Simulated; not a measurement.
# SiC/NbC: a contact from a semiconductor to a metal, part 4 of 5

Is SiC/NbC a contact for electrons or for holes? The semiconductor is SiC zinc blende(111), undoped, with its far face capped by hydrogen, and the metal is NbC rock salt(111), in direct contact. After relaxation the nearest pair at the metal is Nb–Si at 3.01 Å, at a slant. The common net has a side of 3.097 Å, which strains the semiconductor by +0.0 % and the metal by -2.7 %, against typed lattice constants near PBE's. The first steps treat the bulk crystals alone.

PBE DFT, plane waves, PAW files (the session's first sound run).

So far. Step 4 (Relaxing the interfaces): The largest force component on a free atom ends at 0.0080 eV/Å. At one or more of this run's solves the program warned of density in the dipole ramp over its bound, where dipole, forces and levels can be off. Step 5 (The contact's transmission, atomic planes in the …): The semiconductor's channels close between -0.80 and +0.60 eV. In the worse lead the potential repeats within 19 meV, which the program lets pass.

## (6) The contact's transmission, atomic planes in the barrier 10, gap between the electrodes 15.13 Å

Level of this step: PBE DFT, plane waves, PAW files; ballistic transmission by layer matching between semi-infinite leads.

System of this step: SiC/NbC. The cell holds 50 atoms: 24 C, 15 Si, 10 Nb and 1 H. Cell: a = 3.097 Å, b = 3.097 Å, c = 91.243 Å, α = 90.0°, β = 90.0°, γ = 120.0°. Regions: left electrode, 20 atoms (10 C and 10 Si); barrier, 10 atoms (5 C and 5 Si); right electrode, 19 atoms (10 Nb and 9 C). Vacuum lies along c.

More semiconductor under the metal, by copies of a relaxed pair of planes.

The input, input.yaml:

```yaml
crystal:
  lattice:
    - [3.097, 0.0, 0.0]
    - [-1.5485, 2.6820806755, 0.0]
    - [0.0, 0.0, 91.2425177905]
  atoms:
    - { symbol: C, position: [0.66666667, 0.33333333, 0.165493022] }
    - { symbol: Si, position: [0.0, 0.0, 0.1724208156] }
    - { symbol: C, position: [0.0, 0.0, 0.1932067731] }
    - { symbol: Si, position: [0.33333333, 0.66666667, 0.2001345667] }
    - { symbol: C, position: [0.33333333, 0.66666667, 0.2209205242] }
    - { symbol: Si, position: [0.66666667, 0.33333333, 0.2278483179] }
    - { symbol: C, position: [0.66666667, 0.33333333, 0.2486342754] }
    - { symbol: Si, position: [0.0, 0.0, 0.255562069] }
    - { symbol: C, position: [0.0, 0.0, 0.2763480265] }
    - { symbol: Si, position: [0.33333333, 0.66666667, 0.2832758201] }
    - { symbol: C, position: [0.33333333, 0.66666667, 0.3040617776] }
    - { symbol: Si, position: [0.66666667, 0.33333333, 0.3109895713] }
    - { symbol: C, position: [0.66666667, 0.33333333, 0.3317755288] }
    - { symbol: Si, position: [0.0, 0.0, 0.3387033224] }
    - { symbol: C, position: [0.0, 0.0, 0.3594892799] }
    - { symbol: Si, position: [0.33333333, 0.66666667, 0.3664170735] }
    - { symbol: C, position: [0.33333333, 0.66666667, 0.387203031] }
    - { symbol: Si, position: [0.66666667, 0.33333333, 0.3941308247] }
    - { symbol: C, position: [0.66666667, 0.33333333, 0.4149131207] }
    - { symbol: Si, position: [0.0, 0.0, 0.4218412525] }
    - { symbol: C, position: [0.0, 0.0, 0.4426269295] }
    - { symbol: Si, position: [0.33333333, 0.66666667, 0.4495558168] }
    - { symbol: C, position: [0.33333333, 0.66666667, 0.4703510872] }
    - { symbol: Si, position: [0.66666667, 0.33333333, 0.4772677677] }
    - { symbol: C, position: [0.66666667, 0.33333333, 0.4980873647] }
    - { symbol: Si, position: [0.0, 0.0, 0.5050040452] }
    - { symbol: C, position: [0.0, 0.0, 0.5258236422] }
    - { symbol: Si, position: [0.33333333, 0.66666667, 0.5327403227] }
    - { symbol: C, position: [0.33333333, 0.66666667, 0.5535599197] }
    - { symbol: Si, position: [0.66666667, 0.33333333, 0.561179586] }
    - { symbol: Nb, position: [0.0, 0.0, 0.5876661776] }
    - { symbol: C, position: [0.33333333, 0.66666667, 0.6009483257] }
    - { symbol: Nb, position: [0.66666667, 0.33333333, 0.6156362882] }
    - { symbol: C, position: [0.0, 0.0, 0.6300691928] }
    - { symbol: Nb, position: [0.33333333, 0.66666667, 0.6445020973] }
    - { symbol: C, position: [0.66666667, 0.33333333, 0.6589350019] }
    - { symbol: Nb, position: [0.0, 0.0, 0.6733679064] }
    - { symbol: C, position: [0.33333333, 0.66666667, 0.687800811] }
    - { symbol: Nb, position: [0.66666667, 0.33333333, 0.7022337155] }
    - { symbol: C, position: [0.0, 0.0, 0.7166666201] }
    - { symbol: Nb, position: [0.33333333, 0.66666667, 0.7310995247] }
    - { symbol: C, position: [0.66666667, 0.33333333, 0.7455324292] }
    - { symbol: Nb, position: [0.0, 0.0, 0.7599653338] }
    - { symbol: C, position: [0.33333333, 0.66666667, 0.7743982383] }
    - { symbol: Nb, position: [0.66666667, 0.33333333, 0.7888311429] }
    - { symbol: C, position: [0.0, 0.0, 0.8032640474] }
    - { symbol: Nb, position: [0.33333333, 0.66666667, 0.817696952] }
    - { symbol: C, position: [0.66666667, 0.33333333, 0.8321298565] }
    - { symbol: Nb, position: [0.0, 0.0, 0.8465627611] }
    - { symbol: H, position: [0.66666667, 0.33333333, 0.1534372389] }
kpoints:
  mp_grid: { grid: [12, 12, 1] }
scf:
  occupations: { method: fermi_dirac, width: 0.1 }
  max_iter: 150
hamiltonian:
  xc: pbe
efield:
  axis: 3
  dipole_correction: true
output:
  transmission:
    kmesh: [18, 18]
    e_range: [-2.5, 2.5]
    de: 0.05
    leads: [[8, 10], [39, 41]]
  dos: { projected: true, e_range: [-6, 5], de: 0.05 }
  write_potential: true
  write_density: true
  volumetric_format: npy
```

Run with:

```
$ dft run input.yaml --threads 4 --pin off --max-ram 12288MiB --backend cpu --events-out ev --progress --plain --runs-dir out
```

Numbers of over 12 decimals in the logs are rounded to 6 here.

The log of the run:

```text
[...]
Crystal: 50 atoms, lattice volume = 757.897 Å³
Basis set: ecut = 420 eV, 14741 PW (Γ)
Bands: 194, of which v1, the nominal top of the filled ones, is band 144 counted from 1 (143 counted from 0)
Symmetry: 6 space group operations
[...]
k-points: 19 of 144 (time reversal used)
[...]
SCF iter   1: F=—  HF=-61112.868787 eV  |F-HF|=—  |Δ(HF+E_count)|=         —  Δρ=6.23e-3  dr2=1.76e1  ethr=1.77e-3  p=-0.105 e·Å  D=-2.50e-2 V/Å  ΔV_dip=2.28 eV  dr2_dipole=5.13e-3  V_vac-E_F(+/−)=4.54/2.26 eV  ⟨swp⟩=10.4  Hψ=20171  notcnv=0  defer=158
[...]
SCF iter  22: F=-61112.691326 eV  HF=-61112.691326 eV  |F-HF|=5.19e-8  |Δ(HF+E_count)|=   1.01e-9  Δρ=1.32e-6  dr2=5.00e-8  ethr=3.48e-11  p=-0.057 e·Å  D=-1.35e-2 V/Å  ΔV_dip=1.23 eV  dr2_dipole=1.17e-8  V_vac-E_F(+/−)=4.63/3.40 eV  ⟨swp⟩=27.1  Hψ=14628  notcnv=0
SCF 1 converged in 22 iterations: F = -61112.691326 eV  dr2 = 5.00e-8
[...]
transmission: 253 of 2516 steps passed
transmission: 505 of 2516 steps passed
[...]
transmission: 2516 of 2516 steps passed
[...]
SCF converged after 22 iterations
Free energy (F): -61112.691326 eV
[...]
Internal energy: -61112.389491 eV  (E = F + TS)
E sigma→0 (E₀):  -61112.540408 eV
Entropy (-TS):   -0.301834 eV (-6.037 meV/atom)
Fermi energy:    8.462135 eV
Dipole field:    D = -0.013600 V/Å  (p = -0.056963 e·Å, saw-weighted, corrected)
Work function:   Φ+ = 4.6336 eV   Φ− = 3.3927 eV
[...]
--- Band table (eV; the first three rows and the last of 19) ---
  k-point 0: bands = [... 140 lower, 7.9489, 7.9489, 8.0095, 8.0373, 8.0373, 8.2645, 8.3787, 8.3787, ... 46 higher]
  k-point 1: bands = [... 140 lower, 7.6820, 7.8281, 7.8458, 7.9841, 8.2119, 8.2165, 8.5013, 8.6498, ... 46 higher]
  k-point 2: bands = [... 140 lower, 7.4946, 7.7465, 8.0305, 8.0450, 8.2183, 8.3355, 8.5132, 8.7096, ... 46 higher]
  k-point 18: bands = [... 140 lower, 9.3341, 9.3709, 9.4061, 9.4305, 9.4966, 9.5587, 9.6461, 9.7053, ... 46 higher]
--- Transmission ---
  basis      : 73 plane waves across, 68 finite elements along
  points     : 37, standing for a mesh of 18 x 18
[...]
channels       : 0.000000e0 a spin
[...]
slowest decay  : 0.1879 /Å at (0.5000, 0.0000)
  crystal 1  : Nb1C1, at the sites [39, 41], period 2.6338 Å, over 22.39 Å; its Hamiltonian steps by up to 28.6 meV: too much for a lead, lay more layers or, if its atoms are ordered, name the step of that order
[...]
channels       : 1.092593e0 a spin
[...]
slowest decay  : 0.1295 /Å at (0.3333, 0.2778)
  junction   : crystal 0 to crystal 1, 34.06 to 66.58 Å
    transmission   : 0.000000e0 a spin
[...]
```

The job ended after 7.4 min (4 threads of Arm Neoverse V1, shared host; peak memory 4.8 GiB).

This step gave:

| Item | Value |
| --- | --- |
| free energy | -61112.6913 eV |
| Fermi energy | 8.462 eV |
| potential step in the lower lead | 0.6 meV |
| potential step in the upper lead | 28.6 meV |
| work function, lower face | 3.393 eV |
| dipole along the normal | -0.05696 e·Å |
| dipole's counter field | -0.01360 V/Å |

One spin. Table of transmission, zone mean by energy, zero at the Fermi level:

| energy (eV) | transmission, zone mean |
| --- | --- |
| -2.50 | 0.0798 |
| -2.35 | 0.0583 |
| -2.25 | 0.0472 |
| -2.10 | 0.0400 |
| -1.95 | 0.0224 |
| -1.80 | 0.0255 |
| -1.70 | 0.0493 |
| -1.65 | 0.0557 |
| -1.55 | 0.0427 |
| -1.40 | 0.106 |
| -1.30 | 0.130 |
| -1.20 | 0.156 |
| -1.15 | 0.142 |
| -1.00 | 0.0248 |
| -0.90 | 0.00868 |
| -0.75 | 0 |
| -0.60 | 0 |
| -0.45 | 0 |
| -0.35 | 0 |
| -0.20 | 0 |
| -0.05 | 0 |
| 0.00 | 0 |
| 0.05 | 0 |
| 0.20 | 0 |
| 0.35 | 0 |
| 0.45 | 0 |
| 0.60 | 5.0e-4 |
| 0.75 | 0.00218 |
| 0.90 | 0.00429 |
| 1.00 | 0.00463 |
| 1.15 | 0.00921 |
| 1.30 | 0.0108 |
| 1.40 | 0.0115 |
| 1.55 | 0.0129 |
| 1.70 | 0.0391 |
| 1.75 | 0.0451 |
| 1.80 | 0.0352 |
| 1.95 | 0.0694 |
| 2.00 | 0.0972 |
| 2.10 | 0.0848 |
| 2.25 | 0.111 |
| 2.35 | 0.126 |
| 2.50 | 0.123 |

One spin. Table of open channels, zone mean by energy, zero at the Fermi level:

| energy (eV) | lower lead | upper lead |
| --- | --- | --- |
| -2.400 | 1.60 | 0.593 |
| -2.200 | 1.37 | 0.444 |
| -2.000 | 1.30 | 0.389 |
| -1.800 | 0.972 | 0.333 |
| -1.600 | 0.75 | 0.367 |
| -1.400 | 0.509 | 0.488 |
| -1.200 | 0.361 | 0.599 |
| -1.000 | 0.157 | 0.75 |
| -0.800 | 0 | 0.917 |
| -0.600 | 0 | 0.892 |
| -0.400 | 0 | 1.08 |
| -0.200 | 0 | 1.15 |
| 0.000 | 0 | 1.09 |
| 0.200 | 0 | 1.31 |
| 0.400 | 0 | 1.38 |
| 0.600 | 0.00926 | 1.38 |
| 0.800 | 0.0648 | 1.43 |
| 1.000 | 0.0648 | 1.73 |
| 1.200 | 0.139 | 1.69 |
| 1.400 | 0.176 | 1.51 |
| 1.600 | 0.213 | 1.75 |
| 1.800 | 0.306 | 1.88 |
| 2.000 | 0.343 | 2.16 |
| 2.200 | 0.472 | 1.85 |
| 2.400 | 0.528 | 1.65 |

Projected DOS an atom over height of the atomic layer and energy from the Fermi level. Layers: H C Si C Si C Si C Si C Si C Si C Si C Si C Si C Si C Si C Si C Si C Si C Si Nb C Nb C Nb C Nb C Nb C Nb C Nb C Nb C Nb C Nb; projections on atoms miss part of the total, and the computed bands can run out at the top of the range; a column is the mean of 4 neighbouring layers, the last of those left over.

Ten even steps from '_' (0.00 states/eV) to '@' (1.65 states/eV), each cell a mean:
```
....::::::::..--........::
..............::::......::
..............::--::::::::
______________..**####**++
______________::++========
______________::++++++++++
______________::========##
______________..----------
______________..::::::::--
______________::::::::::--
______________::........**
______________..........++
..............::........--
..::::::::::::::..........
::----------::--__________
::------------::..........
::------------::::::::::--
::--------------==----==**
::::::::::::::--@@@@@@@@**
::::::::::::::::##****##==
::::::::::::::::--------::
::::::::::::::..::::::::..
```
Columns: height of the atomic layer (Å) from 15.6 to 76.6 (not evenly spaced); rows upwards: energy from the Fermi level (eV) from -6 to 5.

The semiconductor's channels close between -0.85 and +0.60 eV. In the worse lead the potential repeats within 29 meV, which the program flags as too much for a lead, so the metal lead, which has this step, is on the short side.

## (7) The contact's transmission, atomic planes in the barrier 14, gap between the electrodes 20.19 Å

System of this step: SiC/NbC. The cell holds 54 atoms: 26 C, 17 Si, 10 Nb and 1 H. Its edges and angles: a = 3.097 Å, b = 3.097 Å, c = 96.304 Å, α = 90.0°, β = 90.0°, γ = 120.0°. Regions: left electrode, 20 atoms (10 C and 10 Si); barrier, 14 atoms (7 C and 7 Si); right electrode, 19 atoms (10 Nb and 9 C). Vacuum lies along c.

More semiconductor under the metal, by copies of a relaxed pair of planes.

The input, input.yaml:

```yaml
crystal:
  lattice:
    - [3.097, 0.0, 0.0]
    - [-1.5485, 2.6820806755, 0.0]
    - [0.0, 0.0, 96.3039733724]
  atoms:
    - { symbol: C, position: [0.66666667, 0.33333333, 0.156795192] }
    - { symbol: Si, position: [0.0, 0.0, 0.1633588811] }
    - { symbol: C, position: [0.0, 0.0, 0.1830523894] }
    - { symbol: Si, position: [0.33333333, 0.66666667, 0.1896160784] }
    - { symbol: C, position: [0.33333333, 0.66666667, 0.2093095867] }
    - { symbol: Si, position: [0.66666667, 0.33333333, 0.2158732757] }
    - { symbol: C, position: [0.66666667, 0.33333333, 0.235566784] }
    - { symbol: Si, position: [0.0, 0.0, 0.242130473] }
    - { symbol: C, position: [0.0, 0.0, 0.2618239813] }
    - { symbol: Si, position: [0.33333333, 0.66666667, 0.2683876703] }
    - { symbol: C, position: [0.33333333, 0.66666667, 0.2880811786] }
    - { symbol: Si, position: [0.66666667, 0.33333333, 0.2946448677] }
    - { symbol: C, position: [0.66666667, 0.33333333, 0.3143383759] }
    - { symbol: Si, position: [0.0, 0.0, 0.320902065] }
    - { symbol: C, position: [0.0, 0.0, 0.3405955732] }
    - { symbol: Si, position: [0.33333333, 0.66666667, 0.3471592623] }
    - { symbol: C, position: [0.33333333, 0.66666667, 0.3668527706] }
    - { symbol: Si, position: [0.66666667, 0.33333333, 0.3734164596] }
    - { symbol: C, position: [0.66666667, 0.33333333, 0.3931064988] }
    - { symbol: Si, position: [0.0, 0.0, 0.3996705083] }
    - { symbol: C, position: [0.0, 0.0, 0.4193637508] }
    - { symbol: Si, position: [0.33333333, 0.66666667, 0.425928476] }
    - { symbol: C, position: [0.33333333, 0.66666667, 0.4456308078] }
    - { symbol: Si, position: [0.66666667, 0.33333333, 0.4521839677] }
    - { symbol: C, position: [0.66666667, 0.33333333, 0.4719093475] }
    - { symbol: Si, position: [0.0, 0.0, 0.4784625074] }
    - { symbol: C, position: [0.0, 0.0, 0.4981878872] }
    - { symbol: Si, position: [0.33333333, 0.66666667, 0.5047410472] }
    - { symbol: C, position: [0.33333333, 0.66666667, 0.524466427] }
    - { symbol: Si, position: [0.66666667, 0.33333333, 0.5310195869] }
    - { symbol: C, position: [0.66666667, 0.33333333, 0.5507449667] }
    - { symbol: Si, position: [0.0, 0.0, 0.5572981267] }
    - { symbol: C, position: [0.0, 0.0, 0.5770235064] }
    - { symbol: Si, position: [0.33333333, 0.66666667, 0.5842427054] }
    - { symbol: Nb, position: [0.66666667, 0.33333333, 0.6093372391] }
    - { symbol: C, position: [0.0, 0.0, 0.6219213162] }
    - { symbol: Nb, position: [0.33333333, 0.66666667, 0.6358373223] }
    - { symbol: C, position: [0.66666667, 0.33333333, 0.6495116756] }
    - { symbol: Nb, position: [0.0, 0.0, 0.6631860288] }
    - { symbol: C, position: [0.33333333, 0.66666667, 0.6768603821] }
    - { symbol: Nb, position: [0.66666667, 0.33333333, 0.6905347353] }
    - { symbol: C, position: [0.0, 0.0, 0.7042090886] }
    - { symbol: Nb, position: [0.33333333, 0.66666667, 0.7178834418] }
    - { symbol: C, position: [0.66666667, 0.33333333, 0.7315577951] }
    - { symbol: Nb, position: [0.0, 0.0, 0.7452321483] }
    - { symbol: C, position: [0.33333333, 0.66666667, 0.7589065015] }
    - { symbol: Nb, position: [0.66666667, 0.33333333, 0.7725808548] }
    - { symbol: C, position: [0.0, 0.0, 0.786255208] }
    - { symbol: Nb, position: [0.33333333, 0.66666667, 0.7999295613] }
    - { symbol: C, position: [0.66666667, 0.33333333, 0.8136039145] }
    - { symbol: Nb, position: [0.0, 0.0, 0.8272782678] }
    - { symbol: C, position: [0.33333333, 0.66666667, 0.840952621] }
    - { symbol: Nb, position: [0.66666667, 0.33333333, 0.8546269743] }
    - { symbol: H, position: [0.66666667, 0.33333333, 0.1453730257] }
kpoints:
  mp_grid: { grid: [12, 12, 1] }
scf:
  occupations: { method: fermi_dirac, width: 0.1 }
  max_iter: 150
hamiltonian:
  xc: pbe
efield:
  axis: 3
  dipole_correction: true
output:
  transmission:
    kmesh: [18, 18]
    e_range: [-2.5, 2.5]
    de: 0.05
    leads: [[8, 10], [43, 45]]
  dos: { projected: true, e_range: [-6, 5], de: 0.05 }
  write_potential: true
  write_density: true
  volumetric_format: npy
```

The log of the run:

```text
[...]
Crystal: 54 atoms, lattice volume = 799.940 Å³
Basis set: ecut = 420 eV, 15549 PW (Γ)
Bands: 206, of which v1, the nominal top of the filled ones, is band 152 counted from 1 (151 counted from 0)
Symmetry: 6 space group operations
[...]
k-points: 19 of 144 (time reversal used)
[...]
points     : 37, standing for a mesh of 18 x 18
[...]
channels       : 0.000000e0 a spin
[...]
slowest decay  : 0.1840 /Å at (0.5000, 0.0000)
[...]
channels       : 1.092593e0 a spin
[...]
slowest decay  : 0.1311 /Å at (0.3333, 0.2778)
  junction   : crystal 0 to crystal 1, 36.59 to 69.26 Å
    transmission   : 0.000000e0 a spin
[...]
[key lines of the parts left out:]
SCF converged after 22 iterations
Free energy (F): -62887.010768 eV
Fermi energy:    8.560947 eV
Dipole field:    D = -0.013198 V/Å  (p = -0.058344 e·Å, saw-weighted, corrected)
Work function:   Φ+ = 4.6354 eV   Φ− = 3.3644 eV
```

It took 9.4 min on 4 threads; peak memory 5.3 GiB.

One spin. Transmission, zone mean against energy, zero at the Fermi level:

| energy (eV) | transmission, zone mean |
| --- | --- |
| -2.50 | 0.0793 |
| -2.35 | 0.0595 |
| -2.25 | 0.0470 |
| -2.10 | 0.0406 |
| -1.95 | 0.0228 |
| -1.80 | 0.0255 |
| -1.70 | 0.0517 |
| -1.65 | 0.0554 |
| -1.55 | 0.0430 |
| -1.40 | 0.103 |
| -1.30 | 0.131 |
| -1.15 | 0.139 |
| -1.00 | 0.0276 |
| -0.90 | 0.00525 |
| -0.75 | 0 |
| -0.60 | 0 |
| -0.45 | 0 |
| -0.35 | 0 |
| -0.20 | 0 |
| -0.05 | 0 |
| 0.00 | 0 |
| 0.05 | 0 |
| 0.20 | 0 |
| 0.35 | 0 |
| 0.45 | 0 |
| 0.60 | 5.9e-4 |
| 0.75 | 0.00220 |
| 0.90 | 0.00410 |
| 1.00 | 0.00487 |
| 1.15 | 0.00883 |
| 1.30 | 0.0105 |
| 1.40 | 0.0113 |
| 1.55 | 0.0131 |
| 1.70 | 0.0380 |
| 1.75 | 0.0429 |
| 1.80 | 0.0332 |
| 1.95 | 0.0692 |
| 2.00 | 0.0956 |
| 2.10 | 0.0846 |
| 2.25 | 0.110 |
| 2.35 | 0.126 |
| 2.50 | 0.126 |

The semiconductor's channels close between -0.85 and +0.55 eV. In the worse lead the potential repeats within 19 meV, which the program lets pass.

## (8) Side by side

Times are for 4 threads of Arm Neoverse V1, shared host. Results by setting:

| no. | gap between the electrodes (Å) | potential step in the lower lead (meV) | time | memory (GiB) |
| --- | --- | --- | --- | --- |
| 1 | 10.07 | 1.2 | 6.4 min | 4.4 |
| 2 | 15.13 | 0.6 | 7.4 min | 4.8 |
| 3 | 20.19 | 2.2 | 9.4 min | 5.3 |

The runs together. Transmission, zone mean against energy, zero at the Fermi level:

| energy (eV) | 10.07 | 15.13 | 20.19 |
| --- | --- | --- | --- |
| -2.400 | 0.0637 | 0.0637 | 0.0640 |
| -2.200 | 0.0453 | 0.0457 | 0.0455 |
| -2.000 | 0.0246 | 0.0242 | 0.0253 |
| -1.800 | 0.0260 | 0.0255 | 0.0255 |
| -1.600 | 0.0548 | 0.0513 | 0.0508 |
| -1.400 | 0.112 | 0.106 | 0.103 |
| -1.250 | 0.159 | 0.145 | 0.116 |
| -1.200 | 0.147 | 0.156 | 0.120 |
| -1.150 | 0.137 | 0.142 | 0.139 |
| -1.000 | 0.0358 | 0.0248 | 0.0276 |
| -0.800 | 0.00179 | 0 | 0 |
| -0.600 | 0 | 0 | 0 |
| -0.400 | 0 | 0 | 0 |
| -0.200 | 0 | 0 | 0 |
| 0.000 | 0 | 0 | 0 |
| 0.200 | 0 | 0 | 0 |
| 0.400 | 0 | 0 | 0 |
| 0.600 | 2.4e-4 | 5.0e-4 | 5.9e-4 |
| 0.800 | 0.00231 | 0.00314 | 0.00337 |
| 1.000 | 0.00459 | 0.00463 | 0.00487 |
| 1.200 | 0.00976 | 0.00990 | 0.00945 |
| 1.400 | 0.0117 | 0.0115 | 0.0113 |
| 1.600 | 0.0157 | 0.0153 | 0.0179 |
| 1.750 | 0.0441 | 0.0451 | 0.0429 |
| 1.800 | 0.0348 | 0.0352 | 0.0332 |
| 2.000 | 0.0968 | 0.0972 | 0.0956 |
| 2.200 | 0.0961 | 0.100 | 0.103 |
| 2.400 | 0.125 | 0.126 | 0.124 |

(Continued in part 5 of 5.)

[Logs are printed without paths, hosts, clocks, repeated set-up lines and the standing remarks that a program may print on its own settings, such as how far it seeks lower states.]

[Hosts, paths, dates, database ids (printed as entryN), source tags and the programs' standing remarks are cut or masked in the printed files.]
